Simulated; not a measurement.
# Simulated STM of Cu(210)

What would an STM show on Cu(210) at several biases?

Method: plane-wave DFT, LDA, built-in PAW, in the first sound run; inputs show where later runs differ.

**1. Set-up**

The cell holds 12 atoms: 12 Cu. Its edges and angles: a = 3.610 Å, b = 4.421 Å, c = 25.879 Å, α = 90.0°, β = 90.0°, γ = 114.1°. Vacuum lies along c.

**2. Relaxing the slab**

The structure is relaxed first, because levels and dipoles at a surface follow the positions of the outer atoms.

The input, input.yaml:

```yaml
crystal:
  lattice:
    - [3.61, 0.0, 0.0]
    - [-1.805, 4.0361027, 0.0]
    - [0.0, 0.0, 25.8794259387]
  atoms:
    - { symbol: Cu, position: [0.1, 0.2, 0.3284462345] }
    - { symbol: Cu, position: [0.8, 0.6, 0.3596378282] }
    - { symbol: Cu, position: [0.5, 0.0, 0.3908294219] }
    - { symbol: Cu, position: [0.2, 0.4, 0.4220210157] }
    - { symbol: Cu, position: [0.9, 0.8, 0.4532126094] }
    - { symbol: Cu, position: [0.6, 0.2, 0.4844042031] }
    - { symbol: Cu, position: [0.3, 0.6, 0.5155957969] }
    - { symbol: Cu, position: [0.0, 0.0, 0.5467873906] }
    - { symbol: Cu, position: [0.7, 0.4, 0.5779789843] }
    - { symbol: Cu, position: [0.4, 0.8, 0.6091705781] }
    - { symbol: Cu, position: [0.1, 0.2, 0.6403621718] }
    - { symbol: Cu, position: [0.8, 0.6, 0.6715537655] }
kpoints:
  mp_grid: { grid: [8, 7, 1] }
hamiltonian:
  xc: lda
scf:
  occupations: { method: fermi_dirac, width: 0.1 }
  convergence: { dr2_threshold: 1.0e-08 }
efield:
  axis: 3
  dipole_correction: true
  ramp_position: 0.97
  ramp_width: 0.06
relax:
  f_tol: 0.015
  max_steps: 90
  constraints: [{ sites: [0, 1, 2, 3] }]
output:
  write_potential: true
  write_density: true
  volumetric_format: npy
```

Run with:

```
$ dft run input.yaml --threads 4 --pin off --max-ram 6144MiB --backend cpu --events-out ev --progress --plain --runs-dir out
```

Numbers of over 12 decimals in the logs are rounded to 6 here.

Log:

```text
Warning: crystal.symmetry: narrowed to the stabiliser of the k-point mesh — unitary ops 2 → 1; excluded 1 operation that carries a point of the 8×7×1 mesh (shift [0, 0, 0]) off the mesh (the run samples exactly the mesh kpoints.mp_grid names, as under crystal.symmetry.detect: false, and its converged state has the mesh's symmetry, not the crystal's; ε∞, the Born charges and the force constants of a linear response (`dielectric:` by the response, `phonons.method: dfpt`) are averaged over those of the crystal's operations that the state keeps within a tolerance, where `mesh_tensors`, `unaveraged_element` or `gamma_mean_max_change_ev_ang2` stands beside them; [rest of the remark cut]
Engine: dft, aarch64-unknown-linux-gnu
Pseudopotentials: kind: paw
Pseudopotential: Cu, paw, valence charge 19, recommended cutoff 420 eV (normal), Cu.paw
Functional definition: SPW92
  exchange = slater_x
  correlation = pw_c
Crystal: 12 atoms, lattice volume = 377.072 Å³
Basis set: ecut = 420 eV, 7373 PW (Γ)
Bands: 137, of which v1, the nominal top of the filled ones, is band 114 counted from 1 (113 counted from 0)
Symmetry: 1 space group operations
k-points: 29 of 56 (time reversal used)
Non-local potential: Cu, projectors of the file, l = 0: 3, l = 1: 2, l = 2: 3, l = 3: 1
PAW form: soft (Blöchl's): semilocal exchange-correlation on the pseudo side does not see the compensation charge
PAW frozen core: Cu, regenerated for the run's functional, and the local potential with it (the file was generated under x = pbe(κ = 0.804, μ = 0.219515), c = pbe(β = 0.066725))
PAW one-centre angular grid: Cu, 590 points (default); XC on 64 Gauss nodes
Initial density: superposition of atomic densities (neutral atoms: chi_scale 0, normalization atom), corrected by the library's trained network
Initial wavefunctions: pseudopotential atomic-orbital guess
Functional: x = slater, c = lda
SCF iter   1: F=—  HF=-78664.136820 eV  |F-HF|=—  |Δ(HF+E_count)|=         —  Δρ=1.42e-2  dr2=4.09e-1  ethr=1.77e-3  p=0.000 e·Å  D=6.66e-14 V/Å  ΔV_dip=-0.00 eV  dr2_dipole=3.86e-8  V_vac-E_F(+/−)=4.50/4.50 eV  ⟨swp⟩=6.8  Hψ=16052  notcnv=0  defer=228
efield: sawtooth ramp at fractional position 0.9700 (set: `efield.ramp_position`, or a place that a band, a saddle search or an elastic batch's reference lends), width 0.0600; the density the first Hamiltonian is built on has a dipole p = 0.000 e·Å; the dipole correction subtracts the counter field D = 6.66e-14 V/Å, which shifts the + side's vacuum level by -0.00 eV against the − side's; the planar-averaged density in the ramp window peaks in size at 4.3e-6 e/Å³
preconditioner: auto → LDOS  [metal: Δε(μ)=0.016 eV  Ē_g=8.119 eV  σ=0.100 eV  W_gap=0.04  n_scr=106 (ndim 8)  ℏωp=22.0 eV  f_vac=0.577  D(μ)=4.31/eV (n_scr^D=10)  β→1.0]
SCF iter   2: F=—  HF=-78664.945352 eV  |F-HF|=—  |Δ(HF+E_count)|=   8.09e-1  Δρ=4.00e-2  dr2=3.24e0  ethr=1.79e-4  p=-0.000 e·Å  D=-1.62e-5 V/Å  ΔV_dip=0.00 eV  dr2_dipole=3.25e-7  V_vac-E_F(+/−)=4.69/4.69 eV  ⟨swp⟩=3.0  Hψ=9968  notcnv=0  defer=329  recentre
SCF iter   3: F=—  HF=-78664.060152 eV  |F-HF|=—  |Δ(HF+E_count)|=   8.85e-1  Δρ=2.89e-3  dr2=1.96e-2  ethr=1.79e-4  p=-0.000 e·Å  D=-5.58e-7 V/Å  ΔV_dip=0.00 eV  dr2_dipole=2.49e-8  V_vac-E_F(+/−)=4.57/4.57 eV  ⟨swp⟩=3.0  Hψ=8810  notcnv=0  defer=356
SCF iter   4: F=—  HF=-78664.056196 eV  |F-HF|=—  |Δ(HF+E_count)|=   3.96e-3  Δρ=9.11e-4  dr2=2.08e-3  ethr=8.61e-6  p=-0.000 e·Å  D=-1.06e-5 V/Å  ΔV_dip=0.00 eV  dr2_dipole=5.25e-9  V_vac-E_F(+/−)=4.60/4.60 eV  ⟨swp⟩=2.6  Hψ=6187  notcnv=0  defer=352
SCF iter   5: F=—  HF=-78664.055899 eV  |F-HF|=—  |Δ(HF+E_count)|=   2.96e-4  Δρ=2.68e-4  dr2=1.55e-4  ethr=9.12e-7  p=0.000 e·Å  D=4.29e-6 V/Å  ΔV_dip=-0.00 eV  dr2_dipole=2.43e-8  V_vac-E_F(+/−)=4.60/4.60 eV  ⟨swp⟩=2.0  Hψ=5488  notcnv=0  defer=352
SCF iter   6: F=—  HF=-78664.055896 eV  |F-HF|=—  |Δ(HF+E_count)|=   3.16e-6  Δρ=5.99e-5  dr2=1.14e-5  ethr=6.79e-8  p=-0.000 e·Å  D=-3.88e-6 V/Å  ΔV_dip=0.00 eV  dr2_dipole=8.59e-9  V_vac-E_F(+/−)=4.60/4.60 eV  ⟨swp⟩=3.1  Hψ=6985  notcnv=0  defer=352
SCF iter   7: F=—  HF=-78664.056101 eV  |F-HF|=—  |Δ(HF+E_count)|=   2.05e-4  Δρ=5.62e-5  dr2=8.85e-6  ethr=5.00e-9  p=0.000 e·Å  D=4.40e-6 V/Å  ΔV_dip=-0.00 eV  dr2_dipole=3.07e-8  V_vac-E_F(+/−)=4.61/4.61 eV  ⟨swp⟩=2.2  Hψ=6802  notcnv=0  defer=352
SCF iter   8: F=—  HF=-78664.056102 eV  |F-HF|=—  |Δ(HF+E_count)|=   8.65e-7  Δρ=1.44e-5  dr2=7.18e-7  ethr=3.88e-9  p=-0.000 e·Å  D=-8.11e-7 V/Å  ΔV_dip=0.00 eV  dr2_dipole=4.25e-10  V_vac-E_F(+/−)=4.61/4.61 eV  ⟨swp⟩=2.0  Hψ=5196  notcnv=0  defer=352
SCF iter   9: F=—  HF=-78664.056103 eV  |F-HF|=—  |Δ(HF+E_count)|=   6.69e-7  Δρ=1.08e-5  dr2=3.17e-7  ethr=3.15e-10  p=0.000 e·Å  D=1.43e-6 V/Å  ΔV_dip=-0.00 eV  dr2_dipole=4.04e-9  V_vac-E_F(+/−)=4.61/4.61 eV  ⟨swp⟩=2.7  Hψ=7641  notcnv=0  defer=352
SCF iter  10: F=—  HF=-78664.056102 eV  |F-HF|=—  |Δ(HF+E_count)|=   2.82e-8  Δρ=5.53e-6  dr2=9.79e-8  ethr=1.39e-10  p=-0.000 e·Å  D=-5.93e-7 V/Å  ΔV_dip=0.00 eV  dr2_dipole=4.58e-10  V_vac-E_F(+/−)=4.61/4.61 eV  ⟨swp⟩=2.1  Hψ=5561  notcnv=0  defer=352
SCF iter  11: F=—  HF=-78664.056103 eV  |F-HF|=—  |Δ(HF+E_count)|=   1.12e-7  Δρ=2.62e-6  dr2=2.23e-8  ethr=4.29e-11  p=-0.000 e·Å  D=-3.77e-7 V/Å  ΔV_dip=0.00 eV  dr2_dipole=9.48e-11  V_vac-E_F(+/−)=4.61/4.61 eV  ⟨swp⟩=1.8  Hψ=4896  notcnv=0  defer=352
SCF iter  12: F=-78664.056103 eV  HF=-78664.056103 eV  |F-HF|=1.09e-9  |Δ(HF+E_count)|=   2.43e-8  Δρ=1.08e-6  dr2=3.82e-9  ethr=4.39e-12  p=-0.000 e·Å  D=-8.85e-8 V/Å  ΔV_dip=0.00 eV  dr2_dipole=4.78e-11  V_vac-E_F(+/−)=4.61/4.61 eV  ⟨swp⟩=8.5  Hψ=24207  notcnv=0
SCF 1 converged in 12 iterations: F = -78664.056103 eV  dr2 = 3.82e-9
  greatest PAW one-centre occupation: 1.000 electrons in one spin orbital (limit 2), on the Cu atom at site 0 (counted from 0), in its partial waves of l = 0
relax step   1: F+E_penalty+E_count = -78664.05610262 eV  Δ(F+E_penalty+E_count) = +0.000e0 eV  max|allowed force component| = 1.258e0 eV/Å  Δτ_max = 0.0000 Å  (12 SCF iters, accepted)
Initial density: handed on by an earlier stage of this run
Initial wavefunctions: those handed on with the density
iter 1 solved again at ethr=2.75e-4 eV; its pass at ethr=3.10e-3 eV (dr2=6.27e-1 eV) is discarded
SCF iter   1: F=—  HF=-78664.407246 eV  |F-HF|=—  |Δ(HF+E_count)|=         —  Δρ=1.52e-2  dr2=6.48e-1  ethr=2.75e-4  p=0.000 e·Å  D=1.42e-7 V/Å  ΔV_dip=-0.00 eV  dr2_dipole=5.57e-2  V_vac-E_F(+/−)=4.57/4.57 eV  ⟨swp⟩=1.7  Hψ=15483  notcnv=0  defer=287
[...]
relax step   5: F+E_penalty+E_count = -78664.42849425 eV  Δ(F+E_penalty+E_count) = -5.161e-3 eV  max|allowed force component| = 6.973e-3 eV/Å  Δτ_max = 0.0729 Å  (10 SCF iters, accepted)
SCF iter   1: F=—  HF=-78664.441061 eV  |F-HF|=—  |Δ(HF+E_count)|=         —  Δρ=3.30e-3  dr2=2.33e-2  ethr=1.14e-4  p=-0.007 e·Å  D=-3.45e-3 V/Å  ΔV_dip=0.09 eV  dr2_dipole=7.94e-4  V_vac-E_F(+/−)=4.66/4.57 eV  ⟨swp⟩=4.3  Hψ=8137  notcnv=0  defer=342
efield: sawtooth ramp at fractional position 0.9700 (set: `efield.ramp_position`, or a place that a band, a saddle search or an elastic batch's reference lends), width 0.0600; the density the first Hamiltonian is built on has a dipole p = -0.007 e·Å; the dipole correction subtracts the counter field D = -3.45e-3 V/Å, which shifts the + side's vacuum level by +0.09 eV against the − side's; the planar-averaged density in the ramp window peaks in size at 3.5e-6 e/Å³
preconditioner: auto → LDOS  [metal: Δε(μ)=0.018 eV  Ē_g=8.506 eV  σ=0.100 eV  W_gap=0.04  n_scr=106 (ndim 8)  ℏωp=22.0 eV  f_vac=0.596  D(μ)=3.84/eV (n_scr^D=10)  β→1.0]
SCF iter   2: F=—  HF=-78664.430416 eV  |F-HF|=—  |Δ(HF+E_count)|=   1.06e-2  Δρ=1.36e-3  dr2=5.31e-3  ethr=1.02e-5  p=-0.008 e·Å  D=-3.62e-3 V/Å  ΔV_dip=0.09 eV  dr2_dipole=1.88e-4  V_vac-E_F(+/−)=4.67/4.57 eV  ⟨swp⟩=2.1  Hψ=7836  notcnv=0  defer=340
SCF iter   3: F=—  HF=-78664.430197 eV  |F-HF|=—  |Δ(HF+E_count)|=   2.19e-4  Δρ=1.72e-3  dr2=6.57e-3  ethr=2.33e-6  p=-0.006 e·Å  D=-3.05e-3 V/Å  ΔV_dip=0.08 eV  dr2_dipole=4.82e-5  V_vac-E_F(+/−)=4.65/4.57 eV  ⟨swp⟩=3.0  Hψ=7762  notcnv=0  defer=340
SCF iter   4: F=—  HF=-78664.428928 eV  |F-HF|=—  |Δ(HF+E_count)|=   1.27e-3  Δρ=4.15e-4  dr2=3.75e-4  ethr=2.33e-6  p=-0.007 e·Å  D=-3.31e-3 V/Å  ΔV_dip=0.09 eV  dr2_dipole=3.61e-7  V_vac-E_F(+/−)=4.66/4.57 eV  ⟨swp⟩=2.0  Hψ=5718  notcnv=0  defer=340
SCF iter   5: F=—  HF=-78664.428843 eV  |F-HF|=—  |Δ(HF+E_count)|=   8.52e-5  Δρ=1.46e-4  dr2=4.52e-5  ethr=1.65e-7  p=-0.007 e·Å  D=-3.45e-3 V/Å  ΔV_dip=0.09 eV  dr2_dipole=8.51e-8  V_vac-E_F(+/−)=4.66/4.57 eV  ⟨swp⟩=2.0  Hψ=6671  notcnv=0  defer=340
SCF iter   6: F=—  HF=-78664.428850 eV  |F-HF|=—  |Δ(HF+E_count)|=   7.00e-6  Δρ=2.71e-5  dr2=2.61e-6  ethr=1.98e-8  p=-0.007 e·Å  D=-3.46e-3 V/Å  ΔV_dip=0.09 eV  dr2_dipole=5.09e-7  V_vac-E_F(+/−)=4.66/4.57 eV  ⟨swp⟩=2.1  Hψ=6844  notcnv=0  defer=340
SCF iter   7: F=—  HF=-78664.429028 eV  |F-HF|=—  |Δ(HF+E_count)|=   1.77e-4  Δρ=2.17e-5  dr2=1.70e-6  ethr=1.14e-9  p=-0.007 e·Å  D=-3.47e-3 V/Å  ΔV_dip=0.09 eV  dr2_dipole=2.94e-7  V_vac-E_F(+/−)=4.66/4.57 eV  ⟨swp⟩=3.0  Hψ=8245  notcnv=0  defer=340
SCF iter   8: F=—  HF=-78664.429028 eV  |F-HF|=—  |Δ(HF+E_count)|=   2.96e-8  Δρ=1.51e-5  dr2=8.00e-7  ethr=7.47e-10  p=-0.007 e·Å  D=-3.48e-3 V/Å  ΔV_dip=0.09 eV  dr2_dipole=1.26e-7  V_vac-E_F(+/−)=4.66/4.57 eV  ⟨swp⟩=2.2  Hψ=4677  notcnv=0  defer=340
SCF iter   9: F=—  HF=-78664.429027 eV  |F-HF|=—  |Δ(HF+E_count)|=   6.43e-8  Δρ=5.90e-6  dr2=1.16e-7  ethr=3.51e-10  p=-0.007 e·Å  D=-3.48e-3 V/Å  ΔV_dip=0.09 eV  dr2_dipole=1.51e-8  V_vac-E_F(+/−)=4.66/4.57 eV  ⟨swp⟩=1.4  Hψ=3872  notcnv=0  defer=340
SCF iter  10: F=-78664.429027 eV  HF=-78664.429027 eV  |F-HF|=2.22e-8  |Δ(HF+E_count)|=   1.35e-8  Δρ=8.03e-7  dr2=5.15e-9  ethr=4.39e-12  p=-0.007 e·Å  D=-3.48e-3 V/Å  ΔV_dip=0.09 eV  dr2_dipole=1.47e-9  V_vac-E_F(+/−)=4.66/4.57 eV  ⟨swp⟩=8.1  Hψ=28815  notcnv=0
SCF 6 converged in 10 iterations: F = -78664.429027 eV  dr2 = 5.15e-9
relax step   6: F+E_penalty+E_count = -78664.42902747 eV  Δ(F+E_penalty+E_count) = -5.332e-4 eV  max|allowed force component| = 6.140e-3 eV/Å  Δτ_max = 0.0374 Å  (10 SCF iters, accepted)
NSCF: frozen V_eff on 29 k-points
the band table was solved once a step of the walk had ended and its energy, with any forces and stress, was formed, with the checks that follow a solve (19659 applications of the Hamiltonian). They found nothing against the state; the energy, forces and stress were not computed again (output.eigenvalues in the input reference)
WARN: The output density's exchange-correlation potential varies sharply where the density is thin. Do not read a vacuum level from v_tot or v_xc, or from such a field of the output density. On a cell that repeats whose density bears no net charge and no dipole along the vacuum's axis use v_es (v_loc + v_h of the components); under efield.dipole_correction with no amplitude use v_es + v_field, which holds any externa [...]
SCF converged after 10 iterations
Free energy (F): -78664.429027 eV
Harris-Foulkes:  -78664.429027 eV  (|F-HF|=2.22e-8)
Internal energy: -78664.305136 eV  (E = F + TS)
E sigma→0 (E₀):  -78664.367082 eV
Entropy (-TS):   -0.123892 eV (-10.324 meV/atom)
Fermi energy:    3.290351 eV
Dipole field:    D = -0.003521 V/Å  (p = -0.007338 e·Å, saw-weighted, corrected)
Work function:   Φ+ = 4.6601 eV   Φ− = 4.5690 eV
Levels:          The Fermi level and band energies are counted from a zero that moves with the ramp; work functions are not
--- Per-component energies (eV) ---
  E_band       = -7331.268613
  E_kinetic    = 3609.714166
  E_local      = -630983.639219  (includes V_loc(G=0)·N_el)
  E_nonlocal   = 4742.077090
  E_hartree    = 311063.337481
  E_xc         = -1066.041646
  E_vxc        = -1382.558075  (∫ρ·V_xc dr)
  E_paw        = -19129.263716  (= ΣΔE_a)
  E_vpaw       = -5443.392734  (= ΣTr[D̂ρ^β])
  E_aug_tail   = 0.002642  (compensation charges beyond the density's cutoff)
  E_efield     = 0.000013  (sawtooth field / dipole correction)
  E_vefield    = -0.139990  (∫n·V_field dr)
  E_ewald      = 253094.112132
  E_core_change = 5.395921  (= ΣΔE_core)
  E_smearing   = -0.123892  (= −TS)
  E_closure    = 0.000000  (closes the sum)
  Σ components = -78664.429027   (vs F -78664.429027, Δ=0.00e0)
--- Forces (eV/Å), atoms counted from 1 ---
  atom   1  Cu     0.00259397     0.02803975     1.24784407
  atom   2  Cu    -0.00178436    -0.13659707     0.11970161
  atom   3  Cu    -0.00383022     0.03186061    -0.62105885
  atom   4  Cu     0.00343921     0.07279361    -0.74621343
  atom   5  Cu    -0.00003596     0.00037220     0.00049489
  atom   6  Cu    -0.00001024     0.00185230    -0.00060508
  atom   7  Cu    -0.00008029     0.00154620     0.00083932
  atom   8  Cu    -0.00000356     0.00040713    -0.00153713
  atom   9  Cu    -0.00018975    -0.00256746    -0.00237790
  atom  10  Cu    -0.00008029     0.00614045     0.00104935
  atom  11  Cu    -0.00008044    -0.00205542     0.00013773
  atom  12  Cu     0.00006009    -0.00168567     0.00155976
  max |Σ_I F_I| component: 1.66e-4 eV/Å
--- Band table (eV; the first three rows and the last of 29) ---
  k-point 0: bands = [... 110 lower, 1.9079, 1.9842, 3.1357, 4.6618, 5.1050, 5.3219, 5.8463, 6.5489, ... 19 higher]
  k-point 1: bands = [... 110 lower, 1.9114, 2.0224, 3.2317, 3.2876, 4.0385, 5.1800, 5.3247, 6.9233, ... 19 higher]
  k-point 2: bands = [... 110 lower, 1.9232, 2.0165, 2.2283, 2.6337, 3.6589, 3.7220, 5.4065, 5.6394, ... 19 higher]
  k-point 28: bands = [... 110 lower, 1.9249, 2.2672, 2.3789, 2.7904, 2.9673, 3.7550, 4.0119, 4.6840, ... 19 higher]
--- Relaxed structure (6 steps of the walk, 6 accepted, 0 SCFs on fresh bases) ---
  F+E_penalty+E_count = -78664.42902747 eV   max|allowed force component| = 6.140e-3 eV/Å
  atoms:
    - { symbol: Cu, position: [0.1, 0.2, 0.328446] }
    - { symbol: Cu, position: [0.800000, 0.600000, 0.359638] }
    - { symbol: Cu, position: [0.5, 0.0, 0.390829] }
    - { symbol: Cu, position: [0.2, 0.4, 0.422021] }
    - { symbol: Cu, position: [0.902468, 0.805318, 0.449552] }
    - { symbol: Cu, position: [0.606234, 0.212610, 0.479777] }
    - { symbol: Cu, position: [0.311849, 0.623917, 0.509072] }
    - { symbol: Cu, position: [0.013996, 0.027979, 0.538297] }
    - { symbol: Cu, position: [0.716816, 0.434316, 0.566765] }
    - { symbol: Cu, position: [0.428433, 0.857000, 0.598772] }
    - { symbol: Cu, position: [0.129261, 0.258735, 0.626101] }
    - { symbol: Cu, position: [0.828284, 0.657033, 0.649864] }
```

It took 6.1 min on 4 threads of Arm Neoverse V2, shared host; peak memory 1.8 GiB.

Step by step:

```tsv
step	energy less that of the first step (eV)	largest force component (eV/Å)
1	0.0000	1.2581
2	-0.2048	0.8371
3	-0.3204	0.2219
4	-0.3672	0.0947
5	-0.3724	0.0070
6	-0.3729	0.0061
```

The atoms that moved most (Å):

```tsv
atom	dx	dy	dz	length
Cu12	-0.001	0.230	-0.561	0.607
Cu11	0.000	0.237	-0.369	0.439
Cu10	0.000	0.230	-0.269	0.354
Cu9	-0.001	0.139	-0.290	0.322
Cu8	0.000	0.113	-0.220	0.247
Cu7	0.000	0.097	-0.169	0.194
Cu6	0.000	0.051	-0.120	0.130
Cu5	-0.001	0.021	-0.095	0.097
```

This step gave:

```yaml
energy_at_zero_smearing: -78664.3671 eV
work_function_upper_face: 4.660 eV
work_function_lower_face: 4.569 eV
dipole_along_the_normal: -0.007338 e·Å
step_between_the_vacuum_levels: 0.09113 eV
```

The relaxation took 6 steps and lowered the energy by 0.37 eV; the largest force on the free atoms ends at 0.0061 eV/Å.

The work function of the upper face is 4.66 eV.

[end of part 1 of 3]

[Logs are printed without paths, hosts, clocks, repeated set-up lines and the standing remarks that a program may print on its own settings, such as how far it seeks lower states.]

[Hosts, paths, dates, database ids (printed as entryN), source tags and the programs' standing remarks are cut or masked in the printed files.]
